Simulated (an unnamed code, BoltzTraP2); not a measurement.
**RbCuBr2 (invented, CuAu-ordered zincblende type): deformation potentials from strained cells**

Wanted: volume and shear deformation potentials of RbCuBr2 (invented, CuAu-ordered zincblende type), with elastic constants from the same runs. The cell was relaxed beforehand at this level; its volume lies 14.5 % under that of the starting entry.

Method: DFT PBEsol, scalar-relativistic, plane waves, PAW, in the unnamed code.

**1. Set-up**

Symmetry: P-4m2, No. 115, tetragonal system. The conventional cell has a = 4.394 Å, b = 4.394 Å, c = 7.002 Å, α = 90.00°, β = 90.00°, γ = 90.00°. Rb has 4 Br at 3.23 Å nearest. Cu has 4 Br at 2.47 Å nearest. Nearest to Br lie 2 Cu at 2.47 Å and 2 Rb at 3.23 Å. Farther neighbours and most contacts between anions are not listed.

**2. Tighter thresholds**

The runs that follow take small differences, which need a base closer to rest than an ordinary relaxation gives.

input.yaml

```yaml
crystal:
  lattice:
    - [4.3935328568, 0.0, 0.0]
    - [0.0, 4.3935328568, 0.0]
    - [0.0, 0.0, 7.0020311484]
  atoms:
    - { symbol: Rb, position: [0.0, 0.0, 0.0] }
    - { symbol: Cu, position: [0.5, 0.5, 0.5] }
    - { symbol: Br, position: [0.0, 0.5, 0.338146072] }
    - { symbol: Br, position: [0.5, 0.0, 0.661853928] }
kpoints:
  mp_grid: { grid: [6, 6, 4] }
hamiltonian:
  xc: pbesol
scf:
  occupations: { method: fixed }
output:
  forces: true
  stress: true
  eigenvalues: true
relax:
  adjacent_minimum: "off"
  f_tol: 0.001
  max_steps: 60
  cell: { stress_tol: 0.01 }
```

On the command line:

```bash
$ dft run input.yaml --threads 2 --pin off --max-ram 5120MiB --backend cpu --events-out ev --progress --plain --runs-dir out
```

Numbers of over 12 decimals in the logs are rounded to 6 here.

What it wrote:

```text
Engine: dft, x86_64-unknown-linux-gnu
Pseudopotentials: kind: paw
Pseudopotential: Rb, paw, valence charge 9, recommended cutoff 420 eV (normal), Rb.paw
Pseudopotential: Cu, paw, valence charge 19, recommended cutoff 420 eV (normal), Cu.paw
Pseudopotential: Br, paw, valence charge 7, recommended cutoff 420 eV (normal), Br.paw
Functional definition: PBEsol
  exchange = pbesol_x
[...]
F+E_penalty+E_count = -15282.09175357 eV   max|allowed force component| = 2.145e-4 eV/Å   (the final SCF, on the basis selected at the relaxed cell)
  cell:  # Å, volume = 135.1648 Å³
    - [4.393447, 0, 0]
    - [0, 4.393447, 0.0]
    - [0, 0.0, 7.002492]
  atoms:
    - { symbol: Rb, position: [0, 0, 0] }
    - { symbol: Cu, position: [0.5, 0.5, 0.5] }
    - { symbol: Br, position: [0, 0.5, 0.338117] }
    - { symbol: Br, position: [0.5, 0, 0.661883] }
[key lines of the parts left out:]
SCF converged after 8 iterations
Free energy (F): -15282.091754 eV
Fermi energy:    3.996590 eV
P = ⅓ Tr σ = 0.0005 GPa (0.005 kbar)
```

Run time: 8.7 s. Hardware: 2 threads of Intel Xeon 6975P-C (Granite Rapids), shared host; peak memory 0.49 GiB; 17 s of CPU time.

Little changed from the start: no atom moved by 0.005 Å and no cell edge by 0.1 %.

This step gave:

- free energy: -15282.0918 eV
- pressure: 5.39e-4 GPa
- energy per atom: -3820.5229 eV
- volume per atom: 33.79 Å³
- VBM k: 0.1667, 0.1667, 0
- CBM k: 0, 0, 0
- gap on the ground-state mesh: 1.110 eV
- direct gap on the ground-state mesh: 1.167 eV

**3. Curvature at the band edges**

Central differences along 13 directions give the curvature at each extremum. Two step lengths are used, which the caption names.

input.yaml

```yaml
crystal:
  lattice:
    - [4.393447205, 0.0, 0.0]
    - [0.0, 4.393447205, 0.0]
    - [0.0, 0.0, 7.0024924315]
  atoms:
    - { symbol: Rb, position: [0.0, 0.0, 0.0] }
    - { symbol: Cu, position: [0.5, 0.5, 0.5] }
    - { symbol: Br, position: [0.0, 0.5, 0.3381170571] }
    - { symbol: Br, position: [0.5, 0.0, 0.6618829429] }
kpoints:
  mp_grid: { grid: [6, 6, 4] }
hamiltonian:
  xc: pbesol
scf:
  occupations: { method: gaussian, width: 0.01 }
  n_extra_bands: 10
output:
  eigenvalues: true
  eigenstates:
    kpoints:
      - [0.0, 0.0, 0.0]
      - [0.005593911, 0.0, 0.0]
      - [0.0, 0.005593911, 0.0]
      - [0.0, 0.0, 0.00891585]
      - [0.003955492, 0.003955492, 0.0]
      - [0.003955492, -0.003955492, 0.0]
      - [0.003955492, 0.0, 0.006304458]
      - [0.003955492, 0.0, -0.006304458]
      [... 151 more points cut here ...]
checkpoint:
  read: start.run
  write: ck
  compress: false
  write_wavefunctions: false
  write_every: 100000
```

What it wrote:

```text
Warning: checkpoint.read: basis.xc_grid differs: saved 2, current 1 (points along each axis for each point of the dense box; where the key is left out runs that use forces, runs that use the stress, dielectric runs by a finite field, finite-displacement phonons, runs of phonons.displacement_patterns under a GGA or a meta-GGA, phonons by method: dfpt, dielectric runs by the response, runs on support functions, runs on [...]
[...]
--- Band table (eV; the first three rows and the last of 30) ---
  k-point 0: bands = [... 17 lower, 3.1110, 3.8926, 3.8926, 3.9401, 5.1075, 7.0525, 8.3940, 8.6047, ... 6 higher]
  k-point 1: bands = [... 17 lower, 3.1029, 3.8452, 3.9101, 3.9101, 5.5766, 7.1888, 8.0004, 8.8104, ... 6 higher]
  k-point 2: bands = [... 17 lower, 3.0952, 3.7848, 3.9277, 3.9277, 6.3993, 6.7105, 8.0598, 8.7783, ... 6 higher]
  k-point 29: bands = [... 17 lower, 2.9212, 2.9212, 3.3848, 3.5164, 7.8773, 8.1533, 8.1533, 9.7325, ... 6 higher]
[key lines of the parts left out:]
SCF converged after 3 iterations
Free energy (F): -15282.091893 eV
Fermi energy:    4.552148 eV
```

The job ended after 12 s (2 threads; peak memory 0.65 GiB).

Numbers from this step:

```
free energy                     : -15282.0919 eV
energy per atom                 : -3820.5230 eV
gap                             : 1.081 eV
gap on the ground-state mesh    : 1.111 eV
least direct gap at the extrema : 1.167 eV
```

Principal masses from central differences at 0.008 and 0.03 1/Å; none where several bands meet, where no mass tensor could be fitted or where the gap at the point is too small for a parabola. Band extrema:

```tsv
band	point	k1	k2	k3	valleys in the zone	degeneracy	E - E_VBM (eV)	direct gap there (eV)	m1 (m_e)	m2 (m_e)	m3 (m_e)	DOS mass of one valley (m_e)	conductivity mass (m_e)	non-parabolicity (1/eV)
conduction	Γ	0	0	0	1	1	1.081	1.167	0.304	0.304	0.346	0.318	0.317	-
valence	Γ-M 0.22	0.1087	0.1086	0	4	1	0	1.594	1.7	2.16	4.39	2.52	2.34	-
valence	A	-0.5	-0.5	-0.5	1	1	-0.5101	4.361	5.02	7.76	7.76	6.71	6.56	-
```

The refined gap is 1.081 eV, 29 meV under the value on the ground-state mesh, which misses an extremum.

**4. Strained cell: uniform, +0.5 %**

Uniform scaling of the cell gives the volume potentials and the stiffness against it.

The cell differs from the one that the last finished run ended in (a 4.393 → 4.415 Å, b 4.393 → 4.415 Å, c 7.002 → 7.038 Å).

input.yaml

```yaml
crystal:
  lattice:
    - [4.415414441, 0.0, 0.0]
    - [0.0, 4.415414441, 0.0]
    - [0.0, 0.0, 7.0375048936]
  atoms:
    - { symbol: Rb, position: [0.0, 0.0, 0.0] }
    - { symbol: Cu, position: [0.5, 0.5, 0.5] }
    - { symbol: Br, position: [0.0, 0.5, 0.3381170571] }
    - { symbol: Br, position: [0.5, 0.0, 0.6618829429] }
kpoints:
  mp_grid: { grid: [6, 6, 4] }
hamiltonian:
  xc: pbesol
scf:
  occupations: { method: gaussian, width: 0.01 }
  n_extra_bands: 7
output:
  forces: true
  stress: true
  eigenvalues: true
  eigenstates:
    kpoints:
      - [0.0, 0.0, 0.0]
      - [-0.108710713, -0.108645133, 0.0]
      - [-0.108710713, 0.108645133, 0.0]
  write_potential: true
  volumetric_format: npy
relax:
  adjacent_minimum: "off"
  f_tol: 0.002
  max_steps: 30
```

What it wrote:

```text
[...]
k-point 29: bands = [... 17 lower, 2.8284, 2.8284, 3.2907, 3.4083, 7.7473, 8.0339, 8.0339, 9.5642, ... 3 higher]
--- Relaxed structure (3 steps of the walk, 3 accepted, 0 SCFs on fresh bases) ---
  F+E_penalty+E_count = -15282.08960370 eV   max|allowed force component| = 7.184e-6 eV/Å
  atoms:
    - { symbol: Rb, position: [0, 0.0, 0.0] }
    - { symbol: Cu, position: [0.5, 0.5, 0.5] }
    - { symbol: Br, position: [0, 0.5, 0.338777] }
    - { symbol: Br, position: [0.5, 0.0, 0.661223] }
[key lines of the parts left out:]
SCF converged after 5 iterations
Free energy (F): -15282.089604 eV
Fermi energy:    4.423762 eV
P = ⅓ Tr σ = -0.3363 GPa (-3.363 kbar)
```

It took 9.4 s on 2 threads; peak memory 0.5 GiB; 18 s of CPU time.

Hardly anything moved in the relaxation; the energy changed by under 0.2 meV an atom.

From the run's Fermi level; bands 1 to 21 are filled. Levels at the listed points:

```tsv
k1	k2	k3	band 19 (eV)	band 20 (eV)	band 21 (eV)	band 22 (eV)	band 23 (eV)	band 24 (eV)
0	0	0	-0.6508	-0.6508	-0.605	0.5436	2.526	3.784
-0.1087	-0.1086	0	-0.8869	-0.8013	-0.5166	1.05	2.846	3.857
-0.1087	0.1086	0	-0.8869	-0.8013	-0.5166	1.05	2.846	3.857
```

The pressure is -0.34 GPa.

**5. Strained cell: uniform, -0.5 %**

The opposite sign, so that central differences cancel the even orders.

The cell differs from the one that the last finished run ended in (a 4.415 → 4.371 Å, b 4.415 → 4.371 Å, c 7.038 → 6.967 Å).

Edit input.yaml of step 4 so:

```diff
@@ -2,5 +2,5 @@
   lattice:
-    - [4.415414441, 0.0, 0.0]
-    - [0.0, 4.415414441, 0.0]
-    - [0.0, 0.0, 7.0375048936]
+    - [4.371479969, 0.0, 0.0]
+    - [0.0, 4.371479969, 0.0]
+    - [0.0, 0.0, 6.9674799693]
   atoms:
```

What it wrote:

```text
[...]
Crystal: 4 atoms, lattice volume = 133.147 Å³
Basis set: ecut = 420 eV, 2607 PW (Γ), exchange–correlation on 60×60×96 points (8 copies of the dense FFT grid, shifted against one another)
Bands: 28, of which v1, the nominal top of the filled ones, is band 21 counted from 1 (20 counted from 0)
Symmetry: 8 space group operations
[...]
k-point 29: bands = [... 17 lower, 3.0154, 3.0154, 3.4803, 3.6266, 8.0095, 8.2724, 8.2724, 9.9028, ... 3 higher]
--- Relaxed structure (3 steps of the walk, 3 accepted, 0 SCFs on fresh bases) ---
  F+E_penalty+E_count = -15282.08949286 eV   max|allowed force component| = 1.024e-6 eV/Å
  atoms:
    - { symbol: Rb, position: [0, 0.0, 0] }
    - { symbol: Cu, position: [0.5, 0.5, 0.500000] }
    - { symbol: Br, position: [0, 0.5, 0.337451] }
    - { symbol: Br, position: [0.5, 0.0, 0.662549] }
[key lines of the parts left out:]
SCF converged after 5 iterations
Free energy (F): -15282.089493 eV
Fermi energy:    4.682329 eV
P = ⅓ Tr σ = 0.3647 GPa (3.647 kbar)
```

Run time: 7.3 s. Hardware: 2 threads; peak memory 0.46 GiB; 14 s of CPU time.

No atom moved by 0.005 Å in the relaxation.

From the run's Fermi level; bands 1 to 21 are filled. Levels at the listed points:

```tsv
k1	k2	k3	band 19 (eV)	band 20 (eV)	band 21 (eV)	band 22 (eV)	band 23 (eV)	band 24 (eV)
0	0	0	-0.6678	-0.6678	-0.6186	0.5669	2.473	3.9
-0.1087	-0.1086	0	-0.9125	-0.8236	-0.5342	1.086	2.813	3.967
-0.1087	0.1086	0	-0.9125	-0.8236	-0.5342	1.086	2.813	3.967
```

The pressure is 0.36 GPa.

**6. Strained cell: along x, +0.5 %**

A stretch along x gives the potentials and stresses for that axis.

The cell differs from the one that the last finished run ended in (a 4.371 → 4.415 Å, b 4.371 → 4.393 Å, c 6.967 → 7.002 Å).

Edit input.yaml of step 5 so:

```diff
@@ -2,5 +2,5 @@
   lattice:
-    - [4.371479969, 0.0, 0.0]
-    - [0.0, 4.371479969, 0.0]
-    - [0.0, 0.0, 6.9674799693]
+    - [4.415414441, 0.0, 0.0]
+    - [0.0, 4.393447205, 0.0]
+    - [0.0, 0.0, 7.0024924315]
   atoms:
```

What it wrote:

```text
[...]
Crystal: 4 atoms, lattice volume = 135.841 Å³
Basis set: ecut = 420 eV, 2671 PW (Γ), exchange–correlation on 60×60×96 points (8 copies of the dense FFT grid, shifted against one another)
Bands: 28, of which v1, the nominal top of the filled ones, is band 21 counted from 1 (20 counted from 0)
Symmetry: 4 space group operations
[...]
k-point 47: bands = [... 17 lower, 2.8862, 2.8864, 3.3530, 3.4773, 7.8414, 8.1108, 8.1201, 9.6856, ... 3 higher]
--- Relaxed structure (4 steps of the walk, 4 accepted, 0 SCFs on fresh bases) ---
  F+E_penalty+E_count = -15282.09142726 eV   max|allowed force component| = 1.834e-4 eV/Å
  atoms:
    - { symbol: Rb, position: [0.0, 0.0, -0.000356586] }
    - { symbol: Cu, position: [0.5, 0.5, 0.499687] }
    - { symbol: Br, position: [0.0, 0.5, 0.338854] }
    - { symbol: Br, position: [0.5, 0.0, 0.661815] }
[key lines of the parts left out:]
SCF converged after 5 iterations
Free energy (F): -15282.091427 eV
Fermi energy:    4.508358 eV
P = ⅓ Tr σ = -0.1066 GPa (-1.066 kbar)
```

Run time: 15 s. Hardware: 2 threads; peak memory 0.55 GiB.

The steps of the relaxation:

```tsv
step	energy less that of the first step (eV)	largest force component (eV/Å)
1	0.0000	0.0229
2	-0.0001	0.0080
3	-0.0001	0.0039
4	-0.0001	0.0002
```

Forces are held to the 4 operations that the run works with; a distortion that breaks them can't arise in this run.

The relaxed structure:

```
Rb Cu Br
1.0
     4.41541    0.00000    0.00000
     0.00000    4.39345    0.00000
     0.00000    0.00000    7.00249
Rb Cu Br
1 1 2
Direct
  0.00000 0.00000 0.99964
  0.50000 0.50000 0.49969
  0.00000 0.50000 0.33885
  0.50000 0.00000 0.66182
```

From the run's Fermi level; bands 1 to 21 are filled. Levels at the listed points:

```tsv
k1	k2	k3	band 19 (eV)	band 20 (eV)	band 21 (eV)	band 22 (eV)	band 23 (eV)	band 24 (eV)
0	0	0	-0.6663	-0.6562	-0.6129	0.5512	2.508	3.822
-0.1087	-0.1086	0	-0.9011	-0.8133	-0.5237	1.061	2.833	3.896
-0.1087	0.1086	0	-0.9011	-0.8133	-0.5237	1.061	2.833	3.896
```

**7. Strained cell: along x, -0.5 %**

The same strain reversed: the difference of the two runs gives the linear term.

The cell differs from the one that the last finished run ended in (a 4.415 → 4.371 Å).

Edit input.yaml of step 6 so:

```diff
@@ -2,3 +2,3 @@
   lattice:
-    - [4.415414441, 0.0, 0.0]
+    - [4.371479969, 0.0, 0.0]
     - [0.0, 4.393447205, 0.0]
```

What it wrote:

```text
[...]
Crystal: 4 atoms, lattice volume = 134.489 Å³
Basis set: ecut = 420 eV, 2647 PW (Γ), exchange–correlation on 60×60×96 points (8 copies of the dense FFT grid, shifted against one another)
Bands: 28, of which v1, the nominal top of the filled ones, is band 21 counted from 1 (20 counted from 0)
Symmetry: 4 space group operations
[...]
k-point 47: bands = [... 17 lower, 2.9561, 2.9569, 3.4168, 3.5557, 7.9131, 8.1845, 8.1930, 9.7786, ... 3 higher]
--- Relaxed structure (4 steps of the walk, 4 accepted, 0 SCFs on fresh bases) ---
  F+E_penalty+E_count = -15282.09141838 eV   max|allowed force component| = 2.165e-4 eV/Å
  atoms:
    - { symbol: Rb, position: [0.0, 0.0, 0.000348775] }
    - { symbol: Cu, position: [0.5, 0.5, 0.500357] }
    - { symbol: Br, position: [0.0, 0.5, 0.337347] }
    - { symbol: Br, position: [0.5, 0.0, 0.661947] }
[key lines of the parts left out:]
SCF converged after 5 iterations
Free energy (F): -15282.091418 eV
Fermi energy:    4.595259 eV
P = ⅓ Tr σ = 0.1101 GPa (1.101 kbar)
```

Run time: 15 s. Hardware: 2 threads; peak memory 0.54 GiB; 29 s of CPU time.

The steps of the relaxation:

```tsv
step	energy less that of the first step (eV)	largest force component (eV/Å)
1	0.0000	0.0250
2	-0.0001	0.0088
3	-0.0001	0.0045
4	-0.0001	0.0002
```

Forces are held to the 4 operations that the run works with; a distortion that breaks them can't arise in this run.

The relaxed structure:

```cif
data_structure
_symmetry_space_group_name_H-M 'P 1'
_symmetry_Int_Tables_number 1
_cell_length_a 4.3715
_cell_length_b 4.3934
_cell_length_c 7.0025
_cell_angle_alpha 90.000
_cell_angle_beta 90.000
_cell_angle_gamma 90.000
_cell_volume 134.49
loop_
_atom_site_label
_atom_site_type_symbol
_atom_site_fract_x
_atom_site_fract_y
_atom_site_fract_z
_atom_site_occupancy
Rb1 Rb 0.00000 0.00000 0.00035 1
Cu2 Cu 0.50000 0.50000 0.50036 1
Br3 Br 0.00000 0.50000 0.33735 1
Br4 Br 0.50000 0.00000 0.66195 1
```

From the run's Fermi level; bands 1 to 21 are filled. Levels at the listed points:

```tsv
k1	k2	k3	band 19 (eV)	band 20 (eV)	band 21 (eV)	band 22 (eV)	band 23 (eV)	band 24 (eV)
0	0	0	-0.6621	-0.6517	-0.6106	0.5591	2.491	3.863
-0.1087	-0.1086	0	-0.8984	-0.8104	-0.5269	1.074	2.826	3.928
-0.1087	0.1086	0	-0.8984	-0.8104	-0.5269	1.074	2.826	3.928
```

(Part 1 of 2 ends here.)

[Launcher and loader lines and one remark on files are left out of these logs.]

[Logs are printed without paths, hosts, clocks, repeated set-up lines and the standing remarks that a program may print on its own settings, such as how far it seeks lower states.]

[Hosts, paths, dates, database ids (printed as entryN), source tags and the programs' standing remarks are cut or masked in the printed files.]
